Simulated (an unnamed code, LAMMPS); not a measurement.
# Elastic response of glassy 45P2O5-55ZnO (mol %) (85 atoms), part 3 of 4

Aim: relax glassy 45P2O5-55ZnO (mol %) (85 atoms), then change its volume and shape to read moduli from the stress.

unnamed code; Kohn-Sham DFT, PBEsol, PAW (set soft_1), plane waves.

The cell: 18 P, 11 Zn and 56 O. The quench rate of 500 K/ps is many orders above laboratory rates. The starting topology of bonds comes from the classical model. Only the Γ point is sampled.

So far. Step 2 (Single point at the start): The r.m.s. force at the start is 1.2 eV/Å. Step 3 (Cell and atoms relaxed): The relaxation converged after 42 steps, with a largest force component of 0.019 eV/Å.

**5. Volume -3 %**

The relaxed cell is scaled evenly and the atoms are relaxed again; the stress at the end gives one point of P(V).

input.yaml

```yaml
crystal:
  lattice:
    - [10.25855, -0.06034, 0.05595]
    - [-0.06034, 10.34726, -0.16159]
    - [0.05595, -0.16159, 9.60642]
  atoms:
    [... the 85 atom lines of step 4 ...]
kpoints:
  mp_grid: { grid: [1, 1, 1] }
hamiltonian:
  xc: pbesol
  pseudopotentials: { kind: paw, paw: { folder: soft_1 }, xc_functional: pbe }
scf:
  occupations: { method: fixed }
output:
  forces: true
  eigenvalues: true
  stress: true
relax:
  f_tol: 0.05
  max_steps: 70
```

The run is started by

```sh
> dft run input.yaml --threads 4 --pin off --max-ram 8192MiB --backend cpu --events-out ev --progress --plain --runs-dir out
```

Numbers of over 12 decimals in the logs are rounded to 6 here.

Output:

```text
Warning: output.stress: scf.convergence.dr2_threshold = 1e-7 eV (the SCF's general default) is looser than the 8.5e-9 eV advised for a printed stress (1e-10 eV for each atom of the cell: 85). What an SCF threshold leaves in a stress goes as its square root, and in the free energy as the threshold itself, and one threshold admits the most on a small cell: [...]
[...]
Crystal: 85 atoms, lattice volume = 1019.367 Å³
Basis set: ecut = 420 eV, 19919 PW (Γ), exchange–correlation on 144×144×144 points (8 copies of the dense FFT grid, shifted against one another)
Bands: 364, of which v1, the nominal top of the filled ones, is band 279 counted from 1 (278 counted from 0)
Symmetry: 1 space group operations
[...]
k-points: 1
[...]
SCF iter   1: F=—  HF=-80890.038917 eV  |F-HF|=—  |Δ(HF+E_count)|=         —  Δρ=1.28e-1  dr2=1.48e2  ethr=3.10e-3  ⟨swp⟩=5.0  Hψ=1447  notcnv=0  defer=79
[...]
SCF iter  10: F=-80841.824399 eV  HF=-80841.824370 eV  |F-HF|=2.91e-5  |Δ(HF+E_count)|=   1.89e-5  Δρ=4.65e-5  dr2=2.45e-5  ethr=1.12e-8  ⟨swp⟩=19.0  Hψ=3326  notcnv=0
SCF 1 converged in 10 iterations: F = -80841.824399 eV  dr2 = 2.45e-5
[...]
relax step   1: F+E_penalty+E_count = -80841.82439862 eV  Δ(F+E_penalty+E_count) = +0.000e0 eV  max|allowed force component| = 1.002e0 eV/Å  Δτ_max = 0.0000 Å  (10 SCF iters, dr2 threshold 6.25e-5 eV, accepted)
[...]
relax step   2: F+E_penalty+E_count = -80842.02431586 eV  Δ(F+E_penalty+E_count) = -1.999e-1 eV  max|allowed force component| = 4.883e-1 eV/Å  Δτ_max = 0.0277 Å  (5 SCF iters, dr2 threshold 6.27e-5 eV, accepted)
[...]
relax step   3: F+E_penalty+E_count = -80842.15114678 eV  Δ(F+E_penalty+E_count) = -1.268e-1 eV  max|allowed force component| = 1.301e-1 eV/Å  Δτ_max = 0.0410 Å  (7 SCF iters, dr2 threshold 1.49e-5 eV, accepted)
relax step   4: F+E_penalty+E_count = -80842.00566728 eV  Δ(F+E_penalty+E_count) = +1.455e-1 eV  max|allowed force component| = 4.611e-1 eV/Å  Δτ_max = 0.2000 Å  (11 SCF iters, rejected (line search))
relax step   5: F+E_penalty+E_count = -80842.16544548 eV  Δ(F+E_penalty+E_count) = -1.430e-2 eV  max|allowed force component| = 2.058e-1 eV/Å  Δτ_max = 0.1000 Å  (10 SCF iters, accepted)
relax step   6: F+E_penalty+E_count = -80842.18161124 eV  Δ(F+E_penalty+E_count) = -1.617e-2 eV  max|allowed force component| = 1.285e-1 eV/Å  Δτ_max = 0.0421 Å  (7 SCF iters, dr2 threshold 3.01e-6 eV, accepted)
relax step   7: F+E_penalty+E_count = -80842.16497568 eV  Δ(F+E_penalty+E_count) = +1.664e-2 eV  max|allowed force component| = 1.376e-1 eV/Å  Δτ_max = 0.1500 Å  (7 SCF iters, dr2 threshold 6.43e-6 eV, rejected (line search))
[...]
relax step   8: F+E_penalty+E_count = -80842.18565322 eV  Δ(F+E_penalty+E_count) = -4.042e-3 eV  max|allowed force component| = 4.071e-2 eV/Å  Δτ_max = 0.0735 Å  (9 SCF iters, accepted)
SCF converged after 9 iterations
Free energy (F): -80842.185653 eV
[...]
Internal energy: -80842.185653 eV  (E = F + TS)
E sigma→0 (E₀):  -80842.185653 eV
Fermi energy:    4.554280 eV
[...]
--- Forces (eV/Å), atoms counted from 1 ---
  atom   1  P      0.02710116    -0.01074601     0.00517545
  atom   2  P      0.01137583    -0.00319021    -0.01590965
  atom   3  P      0.01358332    -0.02469734    -0.01176407
  atom   4  P     -0.00539041    -0.00573283     0.00598785
  atom   5  P     -0.03207688     0.00308140     0.00594275
  atom   6  P      0.00620472     0.00567607     0.00886786
  atom   7  P      0.04058395     0.02829409    -0.00617430
  atom   8  P     -0.01953678    -0.00156652    -0.03762674
  atom   9  P     -0.00008848     0.00497784     0.02513372
  atom  10  P      0.03590413    -0.00538890    -0.02205687
  atom  11  P     -0.01614089    -0.03266030     0.03966269
  atom  12  P     -0.00035134    -0.02067683    -0.01364398
  atom  13  P     -0.00294258     0.00106366     0.00623449
  atom  14  P      0.02033988     0.03033084    -0.00845391
[...]
atom  84  O     -0.00079151     0.00076167    -0.00638158
  atom  85  O     -0.00228090    -0.00940838    -0.00365222
  max |Σ_I F_I| component: 1.09e-4 eV/Å
--- Stress (GPa, compression-positive) ---
        1.923165      -0.088601       0.220163
       -0.088602       2.013416       0.023721
        0.220165       0.023721       1.636579
  P = ⅓ Tr σ = 1.8577 GPa (18.577 kbar)
--- Band table (eV) ---
[...]
--- Relaxed structure (8 steps of the walk, 6 accepted, 0 SCFs on fresh bases) ---
  F+E_penalty+E_count = -80842.18565322 eV   max|allowed force component| = 4.071e-2 eV/Å
  atoms:
    - { symbol: P, position: [0.721019, 0.036468, 0.880316] }
    - { symbol: P, position: [0.719171, 0.855612, 0.345075] }
    - { symbol: P, position: [0.202591, 0.103849, 0.945194] }
    - { symbol: P, position: [0.661046, 0.259322, 0.240023] }
[...]
- { symbol: O, position: [0.418073, 0.974256, 0.694398] }
```

Run time: 89 s. Hardware: 4 threads of Arm Neoverse V2, shared host; peak memory 1.4 GiB; 5.6 min of CPU time.

The program notes that the SCF threshold is loose for the stress.

The relaxation converged after 8 steps, 0.361 eV below its start, with a largest force component of 0.041 eV/Å.

Volume -3 %: the energy stands 0.180 eV above that of the reference, at a pressure of 1.86 GPa.

**6. Volume +3 %**

The relaxed cell is scaled to another volume.

Input and log are left out; they have the form of those shown for this kind of step.

The job ended after 97 s (4 threads of Arm Neoverse V2, shared host; peak memory 1.4 GiB).

The relaxation converged after 8 steps, 0.330 eV below its start, with a largest force component of 0.050 eV/Å.

Volume +3 %: the energy stands 0.152 eV above that of the reference, at a pressure of -1.54 GPa.

**7. Volume -6 %**

The relaxed cell is scaled to another volume.

input.yaml, the sections that differ from step 5:

```yaml
crystal:
  lattice:
    - [10.15169, -0.05972, 0.05537]
    - [-0.05972, 10.23947, -0.15991]
    - [0.05537, -0.15991, 9.50634]
  atoms:
    [... the 85 atom lines of step 4 ...]
# kpoints, hamiltonian, scf, output, relax: as in step 5
```

Output:

```text
[...]
Crystal: 85 atoms, lattice volume = 987.840 Å³
Basis set: ecut = 420 eV, 19273 PW (Γ), exchange–correlation on 144×144×128 points (8 copies of the dense FFT grid, shifted against one another)
Bands: 364, of which v1, the nominal top of the filled ones, is band 279 counted from 1 (278 counted from 0)
Symmetry: 1 space group operations
[...]
k-points: 1
[...]
SCF iter   1: F=—  HF=-80889.588102 eV  |F-HF|=—  |Δ(HF+E_count)|=         —  Δρ=1.32e-1  dr2=1.51e2  ethr=3.10e-3  ⟨swp⟩=5.0  Hψ=1447  notcnv=0  defer=79
[...]
SCF iter   9: F=—  HF=-80840.073803 eV  |F-HF|=—  |Δ(HF+E_count)|=   7.41e-5  Δρ=1.52e-4  dr2=1.53e-4  ethr=1.62e-7  ⟨swp⟩=2.0  Hψ=509  notcnv=0  defer=83
SCF iter  10: F=-80840.073883 eV  HF=-80840.073855 eV  |F-HF|=2.73e-5  |Δ(HF+E_count)|=   5.23e-5  Δρ=5.10e-5  dr2=2.61e-5  ethr=1.12e-8  ⟨swp⟩=23.0  Hψ=3051  notcnv=0
SCF 1 converged in 10 iterations: F = -80840.073883 eV  dr2 = 2.61e-5
[...]
relax step   1: F+E_penalty+E_count = -80840.07388255 eV  Δ(F+E_penalty+E_count) = +0.000e0 eV  max|allowed force component| = 2.114e0 eV/Å  Δτ_max = 0.0000 Å  (10 SCF iters, dr2 threshold 6.25e-5 eV, accepted)
[...]
relax step   2: F+E_penalty+E_count = -80840.91736723 eV  Δ(F+E_penalty+E_count) = -8.435e-1 eV  max|allowed force component| = 9.996e-1 eV/Å  Δτ_max = 0.0546 Å  (6 SCF iters, dr2 threshold 1.00e-4 eV, accepted)
[...]
relax step   3: F+E_penalty+E_count = -80841.44721636 eV  Δ(F+E_penalty+E_count) = -5.298e-1 eV  max|allowed force component| = 2.926e-1 eV/Å  Δτ_max = 0.0833 Å  (6 SCF iters, dr2 threshold 6.24e-5 eV, accepted)
relax step   4: F+E_penalty+E_count = -80841.34283703 eV  Δ(F+E_penalty+E_count) = +1.044e-1 eV  max|allowed force component| = 1.215e0 eV/Å  Δτ_max = 0.2000 Å  (8 SCF iters, dr2 threshold 7.33e-6 eV, rejected (line search))
relax step   5: F+E_penalty+E_count = -80841.57651582 eV  Δ(F+E_penalty+E_count) = -1.293e-1 eV  max|allowed force component| = 1.287e-1 eV/Å  Δτ_max = 0.0952 Å  (10 SCF iters, accepted)
relax step   6: F+E_penalty+E_count = -80841.60043925 eV  Δ(F+E_penalty+E_count) = -2.392e-2 eV  max|allowed force component| = 1.734e-1 eV/Å  Δτ_max = 0.1000 Å  (9 SCF iters, accepted)
relax step   7: F+E_penalty+E_count = -80841.60848435 eV  Δ(F+E_penalty+E_count) = -8.045e-3 eV  max|allowed force component| = 1.396e-1 eV/Å  Δτ_max = 0.0268 Å  (6 SCF iters, dr2 threshold 5.81e-6 eV, accepted)
relax step   8: F+E_penalty+E_count = -80841.53523591 eV  Δ(F+E_penalty+E_count) = +7.325e-2 eV  max|allowed force component| = 3.528e-1 eV/Å  Δτ_max = 0.2000 Å  (7 SCF iters, dr2 threshold 1.26e-5 eV, rejected (line search))
relax step   9: F+E_penalty+E_count = -80841.61611802 eV  Δ(F+E_penalty+E_count) = -7.634e-3 eV  max|allowed force component| = 8.040e-2 eV/Å  Δτ_max = 0.0431 Å  (10 SCF iters, accepted)
relax step  10: F+E_penalty+E_count = -80841.60467018 eV  Δ(F+E_penalty+E_count) = +1.145e-2 eV  max|allowed force component| = 1.075e-1 eV/Å  Δτ_max = 0.0748 Å  (10 SCF iters, rejected (line search))
[...]
relax step  11: F+E_penalty+E_count = -80841.61825283 eV  Δ(F+E_penalty+E_count) = -2.135e-3 eV  max|allowed force component| = 3.821e-2 eV/Å  Δτ_max = 0.0212 Å  (9 SCF iters, accepted)
SCF converged after 9 iterations
Free energy (F): -80841.618253 eV
[...]
Internal energy: -80841.618253 eV  (E = F + TS)
E sigma→0 (E₀):  -80841.618253 eV
Fermi energy:    4.936576 eV
[...]
Σ components = -80841.618253   (vs F -80841.618253, Δ=0.00e0)
--- Forces (eV/Å), atoms counted from 1 ---
  atom   1  P      0.00186764    -0.00805086     0.00487434
  atom   2  P      0.00376037     0.00302611     0.00482792
  atom   3  P     -0.00714463     0.01218149    -0.00851690
  atom   4  P     -0.00797747     0.00984447    -0.02043881
[...]
atom  85  O      0.00754560    -0.00240598    -0.01027640
  max |Σ_I F_I| component: 1.82e-4 eV/Å
--- Stress (GPa, compression-positive) ---
        4.125444      -0.165389       0.545461
       -0.165390       4.256679       0.002490
        0.545463       0.002490       3.571006
  P = ⅓ Tr σ = 3.9844 GPa (39.844 kbar)
--- Band table (eV) ---
[...]
--- Relaxed structure (11 steps of the walk, 8 accepted, 0 SCFs on fresh bases) ---
  F+E_penalty+E_count = -80841.61825283 eV   max|allowed force component| = 3.821e-2 eV/Å
  atoms:
    - { symbol: P, position: [0.719325, 0.034974, 0.880411] }
    - { symbol: P, position: [0.717834, 0.852320, 0.344346] }
    - { symbol: P, position: [0.200504, 0.104829, 0.945930] }
    - { symbol: P, position: [0.660969, 0.257001, 0.237665] }
[...]
- { symbol: O, position: [0.422510, 0.972597, 0.693482] }
```

Run time: 2 min. Hardware: 4 threads; peak memory 1.3 GiB.

The relaxation converged after 11 steps, 1.54 eV below its start, with a largest force component of 0.038 eV/Å.

Volume -6 %: the energy stands 0.748 eV above that of the reference, at a pressure of 3.98 GPa.

**8. Volume +6 %**

The relaxed cell is scaled to another volume.

Input and log are left out; they have the form of those shown for this kind of step.

It took 2.9 min on 4 threads of Arm Neoverse V2, shared host; peak memory 1.5 GiB.

The relaxation converged after 15 steps, 1.33 eV below its start, with a largest force component of 0.045 eV/Å.

Volume +6 %: the energy stands 0.512 eV above that of the reference, at a pressure of -2.30 GPa.

**9. Volume -10 %**

The relaxed cell is scaled to another volume.

input.yaml, the sections that differ from step 7:

```yaml
crystal:
  lattice:
    - [10.0056, -0.05886, 0.05457]
    - [-0.05886, 10.09212, -0.15761]
    - [0.05457, -0.15761, 9.36954]
  atoms:
    [... the 85 atom lines of step 4 ...]
# kpoints, hamiltonian, scf, output, relax: as in step 7
```

Output:

```text
[...]
Crystal: 85 atoms, lattice volume = 945.805 Å³
Basis set: ecut = 420 eV, 18483 PW (Γ), exchange–correlation on 144×144×128 points (8 copies of the dense FFT grid, shifted against one another)
Bands: 364, of which v1, the nominal top of the filled ones, is band 279 counted from 1 (278 counted from 0)
Symmetry: 1 space group operations
[...]
k-points: 1
[...]
SCF iter   1: F=—  HF=-80887.117789 eV  |F-HF|=—  |Δ(HF+E_count)|=         —  Δρ=1.39e-1  dr2=1.56e2  ethr=3.10e-3  ⟨swp⟩=5.0  Hψ=1450  notcnv=0  defer=80
[...]
SCF iter   9: F=—  HF=-80835.499253 eV  |F-HF|=—  |Δ(HF+E_count)|=   1.28e-4  Δρ=1.43e-4  dr2=1.76e-4  ethr=2.11e-7  ⟨swp⟩=3.0  Hψ=542  notcnv=0  defer=83
SCF iter  10: F=-80835.499346 eV  HF=-80835.499313 eV  |F-HF|=3.37e-5  |Δ(HF+E_count)|=   5.99e-5  Δρ=4.46e-5  dr2=2.25e-5  ethr=1.12e-8  ⟨swp⟩=21.0  Hψ=3131  notcnv=0
SCF 1 converged in 10 iterations: F = -80835.499346 eV  dr2 = 2.25e-5
[...]
relax step   1: F+E_penalty+E_count = -80835.49934645 eV  Δ(F+E_penalty+E_count) = +0.000e0 eV  max|allowed force component| = 3.810e0 eV/Å  Δτ_max = 0.0000 Å  (10 SCF iters, dr2 threshold 6.25e-5 eV, accepted)
[...]
relax step   2: F+E_penalty+E_count = -80838.01610307 eV  Δ(F+E_penalty+E_count) = -2.517e0 eV  max|allowed force component| = 1.725e0 eV/Å  Δτ_max = 0.0887 Å  (6 SCF iters, dr2 threshold 1.00e-4 eV, accepted)
[...]
relax step   3: F+E_penalty+E_count = -80839.57217189 eV  Δ(F+E_penalty+E_count) = -1.556e0 eV  max|allowed force component| = 5.616e-1 eV/Å  Δτ_max = 0.1376 Å  (7 SCF iters, dr2 threshold 1.00e-4 eV, accepted)
relax step   4: F+E_penalty+E_count = -80839.85874580 eV  Δ(F+E_penalty+E_count) = -2.866e-1 eV  max|allowed force component| = 1.573e0 eV/Å  Δτ_max = 0.2000 Å  (7 SCF iters, dr2 threshold 3.35e-5 eV, accepted)
relax step   5: F+E_penalty+E_count = -80839.82452999 eV  Δ(F+E_penalty+E_count) = +3.422e-2 eV  max|allowed force component| = 1.087e0 eV/Å  Δτ_max = 0.2000 Å  (7 SCF iters, dr2 threshold 1.00e-4 eV, rejected (line search))
relax step   6: F+E_penalty+E_count = -80840.08562893 eV  Δ(F+E_penalty+E_count) = -2.269e-1 eV  max|allowed force component| = 2.661e-1 eV/Å  Δτ_max = 0.0712 Å  (10 SCF iters, accepted)
relax step   7: F+E_penalty+E_count = -80840.13109264 eV  Δ(F+E_penalty+E_count) = -4.546e-2 eV  max|allowed force component| = 1.579e-1 eV/Å  Δτ_max = 0.1000 Å  (7 SCF iters, dr2 threshold 4.42e-6 eV, accepted)
relax step   8: F+E_penalty+E_count = -80840.03344381 eV  Δ(F+E_penalty+E_count) = +9.765e-2 eV  max|allowed force component| = 7.394e-1 eV/Å  Δτ_max = 0.1500 Å  (11 SCF iters, rejected (line search))
relax step   9: F+E_penalty+E_count = -80840.15005279 eV  Δ(F+E_penalty+E_count) = -1.896e-2 eV  max|allowed force component| = 9.675e-2 eV/Å  Δτ_max = 0.0501 Å  (10 SCF iters, accepted)
relax step  10: F+E_penalty+E_count = -80840.15577862 eV  Δ(F+E_penalty+E_count) = -5.726e-3 eV  max|allowed force component| = 1.068e-1 eV/Å  Δτ_max = 0.0750 Å  (7 SCF iters, dr2 threshold 3.30e-6 eV, accepted)
relax step  11: F+E_penalty+E_count = -80840.16066404 eV  Δ(F+E_penalty+E_count) = -4.885e-3 eV  max|allowed force component| = 8.515e-2 eV/Å  Δτ_max = 0.0159 Å  (6 SCF iters, dr2 threshold 4.29e-6 eV, accepted)
relax step  12: F+E_penalty+E_count = -80840.13042850 eV  Δ(F+E_penalty+E_count) = +3.024e-2 eV  max|allowed force component| = 2.388e-1 eV/Å  Δτ_max = 0.1688 Å  (8 SCF iters, dr2 threshold 4.61e-6 eV, rejected (line search))
[...]
relax step  13: F+E_penalty+E_count = -80840.16702967 eV  Δ(F+E_penalty+E_count) = -6.366e-3 eV  max|allowed force component| = 4.699e-2 eV/Å  Δτ_max = 0.0625 Å  (10 SCF iters, accepted)
SCF converged after 10 iterations
Free energy (F): -80840.167030 eV
[...]
Internal energy: -80840.167030 eV  (E = F + TS)
E sigma→0 (E₀):  -80840.167030 eV
Fermi energy:    5.503561 eV
[...]
Σ components = -80840.167030   (vs F -80840.167030, Δ=0.00e0)
--- Forces (eV/Å), atoms counted from 1 ---
  atom   1  P     -0.01288216    -0.01681569     0.02985354
  atom   2  P      0.01610328    -0.00490690    -0.00252628
  atom   3  P     -0.00333883     0.01375977    -0.02079498
  atom   4  P     -0.00364450     0.03627374    -0.02252873
[...]
atom  85  O      0.00022999    -0.00262017    -0.00860552
  max |Σ_I F_I| component: 5.76e-5 eV/Å
--- Stress (GPa, compression-positive) ---
        7.580898      -0.130383       1.008999
       -0.130383       7.645709      -0.047127
        1.009000      -0.047127       6.432499
  P = ⅓ Tr σ = 7.2197 GPa (72.197 kbar)
--- Band table (eV) ---
[...]
--- Relaxed structure (13 steps of the walk, 10 accepted, 0 SCFs on fresh bases) ---
  F+E_penalty+E_count = -80840.16702967 eV   max|allowed force component| = 4.699e-2 eV/Å
  atoms:
    - { symbol: P, position: [0.715939, 0.034711, 0.880449] }
    - { symbol: P, position: [0.719743, 0.845381, 0.341197] }
    - { symbol: P, position: [0.196995, 0.108125, 0.947158] }
    - { symbol: P, position: [0.657730, 0.252827, 0.234331] }
[...]
- { symbol: O, position: [0.434387, 0.973776, 0.693813] }
```

Run time: 2.3 min. Hardware: 4 threads; peak memory 1.3 GiB; 8.7 min of CPU time.

The relaxation converged after 13 steps, 4.67 eV below its start, with a largest force component of 0.047 eV/Å.

Volume -10 %: the energy stands 2.20 eV above that of the reference, at a pressure of 7.22 GPa.

(Continued in part 4 of 4.)

[Logs are printed without paths, hosts, clocks, repeated set-up lines and the standing remarks that a program may print on its own settings, such as how far it seeks lower states.]

[Hosts, paths, dates, database ids (printed as entryN), source tags and the programs' standing remarks are cut or masked in the printed files.]
